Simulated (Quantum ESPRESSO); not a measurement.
# Thickness dependence of 1T-BiTeI, part 2 of 7

What does each added layer of 1T-BiTeI bring in screening, and what does it do to the gap?

Quantum ESPRESSO 7.5; plane-wave DFT, PBE, GBRV ultrasoft pseudopotentials.

So far. Step 2 (Variable-cell relaxation, 1 layer):  The last row is no step: it is a fresh SCF in the final cell with a new plane-wave basis, +0 meV from the row before.

### 3. Self-consistent run, 1 layer: no field

The zero-field run is the reference. tefield and dipfield are on already, so that all runs share k-points and boundary.

Level of this step: plane-wave DFT, PBE, GBRV ultrasoft pseudopotentials (Quantum ESPRESSO 7.5).

Input file n1.f0.in:

```
&control
  prefix = 'n1.f0'
  outdir = './out'
  pseudo_dir = './pseudo'
  calculation = 'scf'
  tprnfor = .true.
  tefield = .true.
  dipfield = .true.
/
&system
  ibrav = 0
  nat = 3
  ntyp = 3
  ecutwfc = 40
  ecutrho = 200
  occupations = 'smearing'
  smearing = 'fd'
  degauss = 0.004
  edir = 3
  emaxpos = 0.97
  eopreg = 0.04
  eamp = 0.0
  nbnd = 18
/
&electrons
  conv_thr = 1e-09
  mixing_beta = 0.4
  electron_maxstep = 120
  mixing_mode = 'plain'
/
ATOMIC_SPECIES
  I   126.9045  i_pbe_v1.uspp.F.UPF
  Bi  208.9804  bi_pbe_v1.uspp.F.UPF
  Te  127.6000  te_pbe_v1.uspp.F.UPF
CELL_PARAMETERS angstrom
  4.34046432100000 0.00000000000000 0.00000000000000
  -2.17023216000000 3.75895236600000 0.00000000000000
  0.00000000000000 0.00000000000000 20.22564813900000
ATOMIC_POSITIONS crystal
  I   0.666666666700 0.333333333300 0.403895890000
  Bi  0.000000000000 0.000000000000 0.507030497600
  Te  0.333333333300 0.666666666700 0.592645241100
K_POINTS automatic
  6 6 1 0 0 0
```

Launch:

```sh
OMP_NUM_THREADS=1 mpirun -n 4 pw.x -nk 2 -in n1.f0.in > n1.f0.out
```

The log of the run:

```text
[banner, memory and clock lines left out]
Program PWSCF v.7.5 starts
[citation notice left out]

[...]
bravais-lattice index     =            0
     lattice parameter (alat)  =       8.2023  a.u.
     unit-cell volume          =    2226.9069 (a.u.)^3
     number of atoms/cell      =            3
     number of atomic types    =            3
     number of electrons       =        28.00
     number of Kohn-Sham states=           18
     kinetic-energy cutoff     =      40.0000  Ry
     charge density cutoff     =     200.0000  Ry
     scf convergence threshold =      1.0E-09
     mixing beta               =       0.4000
     number of iterations used =            8  plain     mixing
     Exchange-correlation= SLA  PW   PBE  PBE
                           (   1   4   3   4   0   0   0)

[...]
PseudoPot. # 1 for I  read from file:
     ./pseudo/i_pbe_v1.uspp.F.UPF
     Pseudo is Ultrasoft + core correction, Zval =  7.0
     Generated by new atomic code, or converted to UPF format
     Using radial grid of  893 points,  6 beta functions with:
                l(1) =   0
                l(2) =   0
                l(3) =   1
                l(4) =   1
                l(5) =   2
                l(6) =   2
     Q(r) pseudized with  8 coefficients,  rinner =    1.500   1.500   1.500
                                                       1.500   1.500

     PseudoPot. # 2 for Bi read from file:
     ./pseudo/bi_pbe_v1.uspp.F.UPF
     Pseudo is Ultrasoft + core correction, Zval = 15.0
     Generated by new atomic code, or converted to UPF format
     Using radial grid of  899 points,  6 beta functions with:
                l(1) =   0
                l(2) =   0
                l(3) =   1
                l(4) =   1
                l(5) =   2
                l(6) =   2
     Q(r) pseudized with  6 coefficients,  rinner =    1.000   1.000   1.000
                                                       1.000   1.000

     PseudoPot. # 3 for Te read from file:
     ./pseudo/te_pbe_v1.uspp.F.UPF
     Pseudo is Ultrasoft + core correction, Zval =  6.0
     Generated by new atomic code, or converted to UPF format
     Using radial grid of  891 points,  5 beta functions with:
                l(1) =   0
                l(2) =   0
                l(3) =   1
                l(4) =   1
                l(5) =   2
     Q(r) pseudized with  6 coefficients,  rinner =    1.800   1.800   1.800
                                                       1.800   1.800

     atomic species   valence    mass     pseudopotential
     I                 7.00   126.90450     I ( 1.00)
     Bi               15.00   208.98040     Bi( 1.00)
     Te                6.00   127.60000     Te( 1.00)

     No symmetry found

[...]
number of k points=    20  Fermi-Dirac smearing, width (Ry)=  0.0040
[...]
Dense  grid:   106433 G-vectors     FFT dimensions: (  40,  40, 180)

     Smooth grid:    76353 G-vectors     FFT dimensions: (  36,  36, 160)

     Check: negative core charge=   -0.000003

     Initial potential from superposition of free atoms

     starting charge      26.9996, renormalised to      28.0000

     negative rho (up, down):  4.656E-02 0.000E+00

     Adding external electric field

     Computed dipole along edir(3) :
        Dipole                0.2952 Ry au,          0.7503 Debye
        Dipole field          0.0017 Ry au,

        Potential amp.       -0.1222 Ry
        Total length         36.6921 bohr

     Starting wfcs are   17 randomized atomic wfcs +    1 random wfcs

     per-process dynamical memory:    53.0 Mb

     Self-consistent Calculation

     iteration #  1     ecut=    40.00 Ry     beta= 0.40
     Davidson diagonalization with overlap
     ethr =  1.00E-02,  avg # of iterations =  5.8

     negative rho (up, down):  4.450E-02 0.000E+00

     Adding external electric field

     Computed dipole along edir(3) :
        Dipole               -0.9773 Ry au,         -2.4840 Debye
        Dipole field         -0.0055 Ry au,

        Potential amp.        0.4047 Ry
        Total length         36.6921 bohr

     total energy              =    -277.34623527 Ry
     estimated scf accuracy    <       0.50307452 Ry

     iteration #  2     ecut=    40.00 Ry     beta= 0.40
[...]
negative rho (up, down):  4.483E-02 0.000E+00

[...]
Dipole                0.1995 Ry au,          0.5071 Debye
[...]
total energy              =    -277.18715801 Ry
     estimated scf accuracy    <       3.22061143 Ry

     iteration #  3     ecut=    40.00 Ry     beta= 0.40
[...]
negative rho (up, down):  4.467E-02 0.000E+00

[...]
Dipole                0.0507 Ry au,          0.1288 Debye
[...]
total energy              =    -277.49296386 Ry
     estimated scf accuracy    <       0.09371656 Ry

     iteration #  4     ecut=    40.00 Ry     beta= 0.40
[...]
negative rho (up, down):  4.476E-02 0.000E+00

[...]
Dipole                0.0738 Ry au,          0.1877 Debye
[...]
total energy              =    -277.50230693 Ry
     estimated scf accuracy    <       0.00335694 Ry

     iteration #  5     ecut=    40.00 Ry     beta= 0.40
[...]
negative rho (up, down):  4.502E-02 0.000E+00

[...]
Dipole                0.0640 Ry au,          0.1627 Debye
[...]
total energy              =    -277.50292739 Ry
     estimated scf accuracy    <       0.00078958 Ry

     iteration #  6     ecut=    40.00 Ry     beta= 0.40
[...]
negative rho (up, down):  4.506E-02 0.000E+00

[...]
Dipole                0.0647 Ry au,          0.1645 Debye
[...]
total energy              =    -277.50296839 Ry
     estimated scf accuracy    <       0.00013004 Ry

[...]
iteration # 10     ecut=    40.00 Ry     beta= 0.40
[...]
negative rho (up, down):  4.505E-02 0.000E+00

[...]
Dipole                0.0651 Ry au,          0.1655 Debye
[...]
total energy              =    -277.50299185 Ry
     estimated scf accuracy    <       0.00000019 Ry

     iteration # 11     ecut=    40.00 Ry     beta= 0.40
[...]
negative rho (up, down):  4.505E-02 0.000E+00

[...]
Dipole                0.0652 Ry au,          0.1656 Debye
[...]
total energy              =    -277.50299187 Ry
     estimated scf accuracy    <          2.5E-09 Ry

     iteration # 12     ecut=    40.00 Ry     beta= 0.40
[...]
negative rho (up, down):  4.505E-02 0.000E+00

[...]
Dipole                0.0652 Ry au,          0.1656 Debye
[...]
total energy              =    -277.50299188 Ry
     estimated scf accuracy    <          1.9E-09 Ry

     iteration # 13     ecut=    40.00 Ry     beta= 0.40
[...]
negative rho (up, down):  4.505E-02 0.000E+00

[...]
Dipole                0.0651 Ry au,          0.1656 Debye
[...]
End of self-consistent calculation

          k = 0.0000 0.0000 0.0000 (  9503 PWs)   bands (ev):

   -24.4729 -24.4729 -24.4664 -24.4609 -24.4609 -14.5949 -13.2133 -10.0238
    -3.7329  -2.9455  -2.9455  -2.4055  -2.3089  -2.3089  -0.3106   0.3530
     0.3530   2.9545

          k = 0.0000 0.1925 0.0000 (  9536 PWs)   bands (ev):

   -24.4746 -24.4693 -24.4645 -24.4629 -24.4612 -14.3975 -13.0984 -10.2157
    -4.3005  -3.6688  -3.3673  -3.0611  -2.3670  -1.9791   0.0776   0.7209
     0.9138   3.2759

[...]
the Fermi energy is    -1.0915 ev

!    total energy              =    -277.50299188 Ry
     estimated scf accuracy    <          2.4E-10 Ry
     smearing contrib. (-TS)   =      -0.00000000 Ry
     internal energy E=F+TS    =    -277.50299187 Ry

     The total energy is F=E-TS. E is the sum of the following terms:
     one-electron contribution =    -677.37741461 Ry
     hartree contribution      =     344.60079029 Ry
     xc contribution           =    -127.41387256 Ry
     ewald contribution        =     182.68748107 Ry
     electric field correction =       0.00002394 Ry

     convergence has been achieved in  13 iterations

     negative rho (up, down):  4.505E-02 0.000E+00

     Forces acting on atoms (cartesian axes, Ry/au):

     atom    1 type  1   force =     0.00000006    0.00000007   -0.00350317
     atom    2 type  2   force =    -0.00000009   -0.00000009   -0.00027006
     atom    3 type  3   force =     0.00000004    0.00000002    0.00377323

     Total force =     0.005156     Total SCF correction =     0.000042

[...]
```

Elapsed: 33 s, on 4 MPI ranks of Arm Neoverse V1, shared host; peak memory 0.64 GiB; 2.2 min of CPU time.

This step gave:

| Quantity | Value |
| --- | --- |
| free energy | -3775.6205 eV |
| Fermi energy | -1.091 eV |
| dipole along the normal | 0.03448 e·Å |
| valence top, on the run's zero | -1.979 eV |
| conduction bottom, on the run's zero | -0.3106 eV |
| gap by band count | 1.668 eV |

The run needed 13 iterations to bring the estimated error under 1e-09 Ry; the largest force on any atom, held or free, is 0.10 eV/Å.

### 4. Potential by pp.x, 1 layer

plot_num = 11 writes the bare and Hartree potential. It leaves out exchange and correlation, which fade slowly, so it flattens close to the surface.

Input file n1.f0.pot.in:

```
&inputpp
  prefix = 'n1.f0'
  outdir = './out'
  filplot = 'n1.f0.pot.dat'
  plot_num = 11
/
```

Launch:

```sh
OMP_NUM_THREADS=1 mpirun -n 4 pp.x -in n1.f0.pot.in > n1.f0.pot.out
```

The log of the run:

```text
[banner, memory and clock lines left out]
Program POST-PROC v.7.5 starts

          URL

     ./out/n1.f0.save/

     IMPORTANT: XC functional enforced from input :
     Exchange-correlation= PBE
                           (   1   4   3   4   0   0   0)
     Any further DFT definition will be discarded
     Please, verify this is what you really want

     Check: negative core charge=   -0.000003

     negative rho (up, down):  4.505E-02 0.000E+00

     Adding external electric field

     Computed dipole along edir(3) :
        Dipole                0.0651 Ry au,          0.1656 Debye
        Dipole field          0.0004 Ry au,

        Potential amp.       -0.0270 Ry
        Total length         36.6921 bohr

     Calling punch_plot, plot_num =  11

     Adding external electric field

     Computed dipole along edir(3) :
        Dipole                0.0651 Ry au,          0.1656 Debye
        Dipole field          0.0004 Ry au,

        Potential amp.       -0.0270 Ry
        Total length         36.6921 bohr

     Writing data to file  n1.f0.pot.dat
     Message from routine chdens:
     namelist plot not found or invalid, exiting
```

It took 1.3 s on 4 MPI ranks; peak memory 0.12 GiB; 4.8 s of CPU time.

This step gave:

| Item | Value |
| --- | --- |
| slope of the potential above | 7.46e-5 eV/Å |
| upper vacuum line continued to the top atoms, over the valence top | 5.584 eV |
| slope of the potential below | -2.47e-5 eV/Å |
| lower vacuum line continued to the bottom atoms, over the valence top | 5.967 eV |
| vacuum level at the upper face over the valence top of the mesh | 5.585 eV |
| vacuum level at the lower face over the valence top of the mesh | 5.967 eV |

Electrostatic potential energy of an electron, with the sawtooth; zero at the highest filled level of the SCF mesh. Potential energy, planar mean against z:

```tsv
z (Å)	potential energy, planar mean (eV)
0.0	5.87
0.5	5.97
1.0	5.97
1.5	5.97
2.0	5.97
2.5	5.97
3.0	5.97
3.5	5.97
4.0	5.97
4.5	5.97
5.0	5.96
5.5	5.95
6.0	5.89
6.5	5.62
7.0	4.44
7.5	-1.00
8.0	-8.58
8.5	-7.26
9.0	-0.562
9.5	-1.87
10.0	-9.62
10.5	-9.99
11.0	-3.51
11.5	7.72
12.0	16.3
12.5	8.86
13.0	3.15
13.5	4.93
14.0	5.42
14.5	5.54
15.0	5.57
15.5	5.58
16.0	5.58
16.5	5.58
17.0	5.58
17.5	5.58
18.0	5.58
18.5	5.58
19.0	5.58
19.5	5.58
20.0	5.76
```

### 5. Ground state, 1 layer: field 0.1 V/Å

eamp is the field in Hartree atomic units (1 a.u. = 51.42 V/Å). With dipfield on, it is the field in the vacuum beside an isolated sheet. The run starts from the density of the one before.

n1.f1.in, as its differences from the input of step 3:

```diff
@@ -1,3 +1,3 @@
 &control
-  prefix = 'n1.f0'
+  prefix = 'n1.f1'
   outdir = './out'
@@ -21,3 +21,3 @@
   eopreg = 0.04
-  eamp = 0.0
+  eamp = 0.00194469
   nbnd = 18
@@ -29,2 +29,3 @@
   mixing_mode = 'plain'
+  startingpot = 'file'
 /
```

Launch:

```sh
cp -r out/n1.f0.save out/n1.f1.save
OMP_NUM_THREADS=1 mpirun -n 4 pw.x -nk 2 -in n1.f1.in > n1.f1.out
```

The log of the run:

```text
[banner, memory and clock lines left out]
Program PWSCF v.7.5 starts
[...]
number of electrons       =        28.00
     number of Kohn-Sham states=           18
     kinetic-energy cutoff     =      40.0000  Ry
     charge density cutoff     =     200.0000  Ry
[...]
number of k points=    20  Fermi-Dirac smearing, width (Ry)=  0.0040
[...]
Dense  grid:   106433 G-vectors     FFT dimensions: (  40,  40, 180)
[...]
The initial density is read from file :
[...]
negative rho (up, down):  4.505E-02 0.000E+00
[...]
Starting wfcs are   17 randomized atomic wfcs +    1 random wfcs
[...]
negative rho (up, down):  4.512E-02 0.000E+00
[...]
estimated scf accuracy    <       0.02160150 Ry
[...]
negative rho (up, down):  4.507E-02 0.000E+00
[...]
estimated scf accuracy    <       0.32061752 Ry
[...]
negative rho (up, down):  4.506E-02 0.000E+00
[...]
estimated scf accuracy    <       0.00011819 Ry
[...]
negative rho (up, down):  4.506E-02 0.000E+00
[...]
estimated scf accuracy    <       0.00002818 Ry
[...]
negative rho (up, down):  4.506E-02 0.000E+00
[...]
estimated scf accuracy    <       0.00000134 Ry
[...]
negative rho (up, down):  4.506E-02 0.000E+00
[...]
estimated scf accuracy    <       0.00000014 Ry
[...]
negative rho (up, down):  4.506E-02 0.000E+00
[...]
estimated scf accuracy    <       0.00000006 Ry
[...]
negative rho (up, down):  4.506E-02 0.000E+00
[...]
estimated scf accuracy    <          5.4E-09 Ry
[...]
negative rho (up, down):  4.506E-02 0.000E+00
[...]
Computed dipole along edir(3) :
        Dipole                0.1693 Ry au,          0.4303 Debye
        Dipole field          0.0010 Ry au,
        E field amplitude [Ha a.u.]:  1.9447E-03
        Potential amp.        0.0726 Ry
        Total length         36.6921 bohr
[...]
the Fermi energy is    -1.0746 ev
!    total energy              =    -277.50344755 Ry
     estimated scf accuracy    <          7.6E-10 Ry
     smearing contrib. (-TS)   =      -0.00000000 Ry
     internal energy E=F+TS    =    -277.50344755 Ry
[...]
one-electron contribution =    -677.38445399 Ry
     hartree contribution      =     344.60843866 Ry
     xc contribution           =    -127.41441658 Ry
     ewald contribution        =     182.68748107 Ry
     electric field correction =      -0.00049671 Ry
     convergence has been achieved in   9 iterations
     negative rho (up, down):  4.506E-02 0.000E+00
[...]
Total force =     0.005577     Total SCF correction =     0.000180
[...]
```

Run time: 26 s. Hardware: 4 MPI ranks; peak memory 0.51 GiB.

This step gave:

```
free energy                          : -3775.6267 eV
Fermi energy                         : -1.075 eV
dipole along the normal              : 0.08959 e·Å
valence top, on the run's zero       : -1.960 eV
conduction bottom, on the run's zero : -0.2959 eV
gap by band count                    : 1.664 eV
```

(Continued in part 3 of 7.)

[Logs are printed without paths, hosts, clocks, repeated set-up lines and the standing remarks that a program may print on its own settings, such as how far it seeks lower states.]

[Hosts, paths, dates, database ids (printed as entryN), source tags and the programs' standing remarks are cut or masked in the printed files.]

[Maps of the electrostatic potential energy from the unnamed code leave out the sawtooth potential of an applied field or a dipole correction, so their vacuum need not be flat; planar profiles and work functions include it.]
